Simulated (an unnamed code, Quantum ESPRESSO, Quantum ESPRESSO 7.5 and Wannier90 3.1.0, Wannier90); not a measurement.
# Ballistic channels from Wannier functions: zigzag Pb chain, bond 2.90 Å, width 1.2 Å

Wanted: localised orbitals and the quantum conductance of this wire: zigzag Pb chain, bond 2.90 Å, width 1.2 Å.

Program: Quantum ESPRESSO 7.5 and Wannier90 3.1.0. Level of theory: plane-wave DFT, PBE, PseudoDojo norm-conserving pseudopotentials (cross-check by the unnamed code with PAW datasets). Results are calculated unless marked as measured.

## (1) The starting structure

The cell holds 2 atoms: 2 Pb. Its edges and angles: a = 9.000 Å, b = 8.000 Å, c = 5.280 Å, α = 90.0°, β = 90.0°, γ = 90.0°. Vacuum lies along a and b. The structure's axis is c.

## (2) Self-consistent run

Input file scf.in:

```
&control
  prefix = 'scf'
  outdir = './out'
  pseudo_dir = './pseudo'
  calculation = 'scf'
  tprnfor = .true.
/
&system
  ibrav = 0
  nat = 2
  ntyp = 1
  ecutwfc = 48
  ecutrho = 192
  occupations = 'smearing'
  smearing = 'mv'
  degauss = 0.005
/
&electrons
  conv_thr = 1e-07
  mixing_beta = 0.4
  electron_maxstep = 120
  mixing_mode = 'local-TF'
/
ATOMIC_SPECIES
  Pb  207.2000  Pb.dojo-sr-pbe-0.4.1-standard.upf
CELL_PARAMETERS angstrom
  9.00000000000000 0.00000000000000 0.00000000000000
  0.00000000000000 8.00000000000000 0.00000000000000
  0.00000000000000 0.00000000000000 5.28015151297763
ATOMIC_POSITIONS crystal
  Pb  -0.066666666700 0.000000000000 0.000000000000
  Pb  0.066666666700 0.000000000000 0.500000000000
K_POINTS automatic
  1 1 12 0 0 0
```

On the command line:

```console
$ OMP_NUM_THREADS=1 mpirun -n 2 pw.x -nk 1 -in scf.in > scf.out
```

The program printed:

```text
Program PWSCF v.7.5 starts
[citation notice left out]

     Parallel version (MPI & OpenMP), running on       2 processor cores
     Number of MPI processes:                 2
     Threads/MPI process:                     1

     MPI processes distributed on     1 nodes
[...]
Current dimensions of program PWSCF are:
     Max number of different atomic species (ntypx) = 10
     Max number of k-points (npk) =  40000
     Max angular momentum in pseudopotentials (lmaxx) =  4
     Message from routine setup:
     using ibrav=0 with symmetry is DISCOURAGED, use correct ibrav instead

     R & G space division:  proc/nbgrp/npool/nimage =       2
     Subspace diagonalization in iterative solution of the eigenvalue problem:
     a serial algorithm will be used

     Parallelization info
     --------------------
     sticks:   dense  smooth     PW     G-vecs:    dense   smooth      PW
     Min        1970    1970    538                57584    57584    8239
     Max        1971    1971    539                57585    57585    8240
     Sum        3941    3941   1077               115169   115169   16479

     Using Slab Decomposition

     bravais-lattice index     =            0
     lattice parameter (alat)  =      17.0075  a.u.
     unit-cell volume          =    2565.5205 (a.u.)^3
     number of atoms/cell      =            2
     number of atomic types    =            1
     number of electrons       =        28.00
     number of Kohn-Sham states=           18
     kinetic-energy cutoff     =      48.0000  Ry
     charge density cutoff     =     192.0000  Ry
     scf convergence threshold =      1.0E-07
     mixing beta               =       0.4000
     number of iterations used =            8  local-TF  mixing
     Exchange-correlation= PBE
                           (   1   4   3   4   0   0   0)

     celldm(1)=  17.007535  celldm(2)=   0.000000  celldm(3)=   0.000000
     celldm(4)=   0.000000  celldm(5)=   0.000000  celldm(6)=   0.000000

     crystal axes: (cart. coord. in units of alat)
               a(1) = (   1.000000   0.000000   0.000000 )
               a(2) = (   0.000000   0.888889   0.000000 )
               a(3) = (   0.000000   0.000000   0.586684 )

     reciprocal axes: (cart. coord. in units 2 pi/alat)
               b(1) = (  1.000000  0.000000  0.000000 )
               b(2) = (  0.000000  1.125000  0.000000 )
               b(3) = (  0.000000  0.000000  1.704497 )

     PseudoPot. # 1 for Pb read from file:
     ./pseudo/Pb.dojo-sr-pbe-0.4.1-standard.upf
     Pseudo is Norm-conserving + core correction, Zval = 14.0
     Generated using ONCVPSP code by D. R. Hamann
     Using radial grid of 1678 points,  6 beta functions with:
                l(1) =   0
                l(2) =   0
                l(3) =   1
                l(4) =   1
                l(5) =   2
                l(6) =   2

     atomic species   valence    mass     pseudopotential
     Pb               14.00   207.20000     Pb( 1.00)

      8 Sym. Ops., with inversion, found ( 4 have fractional translation)

   Cartesian axes

     site n.     atom                  positions (alat units)
         1        Pb     tau(   1) = (  -0.0666667   0.0000000   0.0000000  )
         2        Pb     tau(   2) = (   0.0666667   0.0000000   0.2933418  )

     number of k points=     7  Marzari-Vanderbilt smearing, width (Ry)=  0.0050
                       cart. coord. in units 2pi/alat
        k(    1) = (   0.0000000   0.0000000   0.0000000), wk =   0.1666667
        k(    2) = (   0.0000000   0.0000000   0.1420414), wk =   0.3333333
        k(    3) = (   0.0000000   0.0000000   0.2840828), wk =   0.3333333
        k(    4) = (   0.0000000   0.0000000   0.4261241), wk =   0.3333333
        k(    5) = (   0.0000000   0.0000000   0.5681655), wk =   0.3333333
        k(    6) = (   0.0000000   0.0000000   0.7102069), wk =   0.3333333
        k(    7) = (   0.0000000   0.0000000  -0.8522483), wk =   0.1666667

     Dense  grid:   115169 G-vectors     FFT dimensions: (  75,  72,  48)

     Estimated max dynamical RAM per process >      78.45 MB

     Estimated total dynamical RAM >     156.90 MB

     Initial potential from superposition of free atoms

     starting charge      27.9957, renormalised to      28.0000

     negative rho (up, down):  1.618E-06 0.000E+00
     Starting wfcs are   18 randomized atomic wfcs

     total cpu time spent up to now is        0.7 secs

     per-process dynamical memory:    47.8 Mb

     Self-consistent Calculation

     iteration #  1     ecut=    48.00 Ry     beta= 0.40
     Davidson diagonalization with overlap
     ethr =  1.00E-02,  avg # of iterations =  4.9

     Threshold (ethr) on eigenvalues was too large:
     Diagonalizing with lowered threshold

     Davidson diagonalization with overlap
     ethr =  5.76E-05,  avg # of iterations =  6.3

     total cpu time spent up to now is        2.1 secs

     total energy              =    -281.36761025 Ry
     estimated scf accuracy    <       0.02376883 Ry

     iteration #  2     ecut=    48.00 Ry     beta= 0.40
[...]
total energy              =    -281.36214820 Ry
     estimated scf accuracy    <       0.01431496 Ry

     iteration #  3     ecut=    48.00 Ry     beta= 0.40
[...]
total energy              =    -281.36331324 Ry
     estimated scf accuracy    <       0.00163838 Ry

     iteration #  4     ecut=    48.00 Ry     beta= 0.40
[...]
negative rho (up, down):  9.821E-05 0.000E+00

[...]
total energy              =    -281.36297633 Ry
     estimated scf accuracy    <       0.00062603 Ry

     iteration #  5     ecut=    48.00 Ry     beta= 0.40
[...]
negative rho (up, down):  6.100E-06 0.000E+00

[...]
total energy              =    -281.36323359 Ry
     estimated scf accuracy    <       0.00010882 Ry

     iteration #  6     ecut=    48.00 Ry     beta= 0.40
[...]
negative rho (up, down):  1.419E-06 0.000E+00

[...]
total energy              =    -281.36326903 Ry
     estimated scf accuracy    <       0.00002948 Ry

     iteration #  7     ecut=    48.00 Ry     beta= 0.40
[...]
negative rho (up, down):  1.750E-06 0.000E+00

[...]
total energy              =    -281.36328089 Ry
     estimated scf accuracy    <       0.00000214 Ry

     iteration #  8     ecut=    48.00 Ry     beta= 0.40
[...]
negative rho (up, down):  1.524E-04 0.000E+00

[...]
total energy              =    -281.36327735 Ry
     estimated scf accuracy    <       0.00000071 Ry

     iteration #  9     ecut=    48.00 Ry     beta= 0.40
[...]
End of self-consistent calculation

          k = 0.0000 0.0000 0.0000 ( 14391 PWs)   bands (ev):

   -18.7514 -18.6254 -18.5782 -18.5091 -18.4578 -18.4246 -18.4007 -18.3121
   -18.2124 -18.1834 -11.2078  -7.3414  -3.0862  -2.2877  -1.2851  -0.0419
     1.1116   1.5306

          k = 0.0000 0.0000 0.1420 ( 14394 PWs)   bands (ev):

   -18.7596 -18.6493 -18.5761 -18.4935 -18.4598 -18.4211 -18.4145 -18.2857
   -18.2162 -18.1758 -11.1697  -7.4749  -3.1000  -2.2471  -1.0228  -0.1013
     1.0283   1.4953

          k = 0.0000 0.0000 0.2841 ( 14404 PWs)   bands (ev):

   -18.7806 -18.6972 -18.5702 -18.4692 -18.4658 -18.4328 -18.4109 -18.2339
   -18.2274 -18.1550 -11.0552  -7.8304  -3.0777  -2.1260  -0.3485  -0.3043
     0.7858   1.4357

          k = 0.0000 0.0000 0.4261 ( 14412 PWs)   bands (ev):

   -18.8060 -18.7468 -18.5607 -18.4753 -18.4526 -18.4432 -18.3946 -18.2450
   -18.1794 -18.1273 -10.8639  -8.3143  -2.9579  -1.9270  -0.6631   0.4171
     0.5672   1.4595

          k = 0.0000 0.0000 0.5682 ( 14412 PWs)   bands (ev):

   -18.8275 -18.7893 -18.5483 -18.4878 -18.4467 -18.4446 -18.3734 -18.2676
   -18.1325 -18.1013 -10.5955  -8.8429  -2.7357  -1.6544  -1.1171  -0.0222
     1.5827   1.6108

          k = 0.0000 0.0000 0.7102 ( 14444 PWs)   bands (ev):

   -18.8389 -18.8201 -18.5337 -18.5024 -18.4462 -18.4427 -18.3484 -18.2937
   -18.0994 -18.0849 -10.2517  -9.3613  -2.4232  -1.5908  -1.3149  -0.4797
     1.8683   2.3267

[...]
the Fermi energy is    -1.4124 ev

     WARNING: integrated charge=    28.00418177, expected=    28.00000000

!    total energy              =    -281.36328101 Ry
     estimated scf accuracy    <       0.00000009 Ry
     smearing contrib. (-TS)   =       0.00001725 Ry
     internal energy E=F+TS    =    -281.36329826 Ry

     The total energy is F=E-TS. E is the sum of the following terms:
     one-electron contribution =    -312.17817949 Ry
     hartree contribution      =     163.35449717 Ry
     xc contribution           =     -79.75565522 Ry
     ewald contribution        =     -52.78396072 Ry

     convergence has been achieved in   9 iterations

     Forces acting on atoms (cartesian axes, Ry/au):

     atom    1 type  1   force =    -0.02500890    0.00000000    0.00000000
     atom    2 type  1   force =     0.02500890    0.00000000    0.00000000

     Total force =     0.035368     Total SCF correction =     0.001045

[...]
=------------------------------------------------------------------------------=
   JOB DONE.
=------------------------------------------------------------------------------=
```

The job ended after 8.8 s (2 MPI ranks of AMD EPYC 9R45, shared host; peak memory 0.24 GiB).

This step gave:

| Property | Result |
| --- | --- |
| free energy | -3828.1425 eV |
| Fermi energy | -1.412 eV |

The program's own clock; routines nest. Time by routine:

```csv
routine,wall time (s),calls
PWSCF,8.14,1
electrons,7.31,1
c_bands,4.73,10
cegterg,4.42,70
h_psi,3.8,318
fftw,3.67,7868
vloc_psi,3.35,318
mix_rho,1.55,10
sum_band,0.78,10
ffts,0.73,892
init_run,0.68,1
fft,0.5,111
hinit0,0.41,1
calbec,0.27,346
```

The run needed 9 iterations to bring the estimated error under 1e-07 Ry; the largest force on any atom, held or free, is 0.64 eV/Å.

## (3) Full uniform mesh without symmetry

Wannier90 needs the states on a whole uniform mesh, listed point by point, without symmetry.

nscf.in is the input of step 2 with these lines changed:

```diff
@@ -1,7 +1,6 @@
 &control
-  prefix = 'scf'
+  prefix = 'nscf'
   outdir = './out'
   pseudo_dir = './pseudo'
-  calculation = 'scf'
-  tprnfor = .true.
+  calculation = 'nscf'
 /
@@ -16,5 +15,8 @@
   degauss = 0.005
+  nosym = .true.
+  noinv = .true.
+  nbnd = 28
 /
 &electrons
-  conv_thr = 1e-07
+  conv_thr = 1e-09
   mixing_beta = 0.4
@@ -22,2 +24,3 @@
   mixing_mode = 'local-TF'
+  diago_full_acc = .true.
 /
@@ -32,3 +35,9 @@
   Pb  0.066666666700 0.000000000000 0.500000000000
-K_POINTS automatic
-  1 1 12 0 0 0
+K_POINTS crystal
+6
+  0.0000000000 0.0000000000 0.0000000000 0.1666666667
+  0.0000000000 0.0000000000 0.1666666667 0.1666666667
+  0.0000000000 0.0000000000 0.3333333333 0.1666666667
+  0.0000000000 0.0000000000 0.5000000000 0.1666666667
+  0.0000000000 0.0000000000 0.6666666667 0.1666666667
+  0.0000000000 0.0000000000 0.8333333333 0.1666666667
```

On the command line:

```console
$ cp -r out/scf.save out/nscf.save
$ cp out/scf.xml out/nscf.xml
$ OMP_NUM_THREADS=1 mpirun -n 2 pw.x -nk 1 -in nscf.in > nscf.out
```

The program printed:

```text
[banner, memory and clock lines left out]
Program PWSCF v.7.5 starts
[citation notice left out]

[...]
bravais-lattice index     =            0
     lattice parameter (alat)  =      17.0075  a.u.
     unit-cell volume          =    2565.5205 (a.u.)^3
     number of atoms/cell      =            2
     number of atomic types    =            1
     number of electrons       =        28.00
     number of Kohn-Sham states=           28
     kinetic-energy cutoff     =      48.0000  Ry
     charge density cutoff     =     192.0000  Ry
     Exchange-correlation= PBE
                           (   1   4   3   4   0   0   0)

[...]
PseudoPot. # 1 for Pb read from file:
     ./pseudo/Pb.dojo-sr-pbe-0.4.1-standard.upf
     Pseudo is Norm-conserving + core correction, Zval = 14.0
     Generated using ONCVPSP code by D. R. Hamann
     Using radial grid of 1678 points,  6 beta functions with:
                l(1) =   0
                l(2) =   0
                l(3) =   1
                l(4) =   1
                l(5) =   2
                l(6) =   2

     atomic species   valence    mass     pseudopotential
     Pb               14.00   207.20000     Pb( 1.00)

     No symmetry found

[...]
number of k points=     6  Marzari-Vanderbilt smearing, width (Ry)=  0.0050
[...]
Dense  grid:   115169 G-vectors     FFT dimensions: (  75,  72,  45)

     The potential is recalculated from file :
     ./out/nscf.save/charge-density

     Starting wfcs are   18 randomized atomic wfcs +   10 random wfcs

     Band Structure Calculation
     Davidson diagonalization with overlap

     ethr =  3.57E-12,  avg # of iterations = 69.8

     End of band structure calculation

          k = 0.0000 0.0000 0.0000 ( 14391 PWs)   bands (ev):

   -18.7507 -18.6246 -18.5774 -18.5082 -18.4568 -18.4236 -18.3998 -18.3112
   -18.2115 -18.1826 -11.2083  -7.3415  -3.0870  -2.2889  -1.2865  -0.0463
     1.1104   1.5130   2.8538   3.5737   3.6717   4.0095   4.2948   4.4014
     5.6546   5.7836   6.2028   6.3011

          k = 0.0000 0.0000 0.2841 ( 14404 PWs)   bands (ev):

   -18.7799 -18.6964 -18.5694 -18.4683 -18.4648 -18.4318 -18.4099 -18.2330
   -18.2266 -18.1542 -11.0558  -7.8307  -3.0786  -2.1271  -0.3498  -0.3067
     0.7848   1.4179   2.6051   3.8077   3.9615   3.9829   4.1575   4.7022
     4.9911   5.9046   6.0806   6.4429

[...]
the Fermi energy is    -1.4218 ev
     (compare with:    -1.4124 eV, computed in scf)

[...]
```

Wall time 9.3 s (2 MPI ranks); peak memory 0.16 GiB; 18 s of CPU time.

Numbers from this step:

```
Fermi energy : -1.422 eV
```

The program's own clock; routines nest. Time by routine:

```csv
routine,wall time (s),calls
PWSCF,8.66,1
electrons,8.2,1
c_bands,8.2,1
cegterg,7.92,24
h_psi,5.95,449
vloc_psi,5.25,449
fftw,4.8,10242
init_run,0.42,1
hinit0,0.36,1
fft,0.35,11
h_psi:calbec,0.34,449
calbec,0.34,449
add_vuspsi,0.29,449
cdiaghg,0.22,425
```

[end of part 1 of 5]

[Logs are printed without paths, hosts, clocks, repeated set-up lines and the standing remarks that a program may print on its own settings, such as how far it seeks lower states.]

[Hosts, paths, dates, database ids (printed as entryN), source tags and the programs' standing remarks are cut or masked in the printed files.]

[Maps of the electrostatic potential energy from the unnamed code leave out the sawtooth potential of an applied field or a dipole correction, so their vacuum need not be flat; planar profiles and work functions include it.]
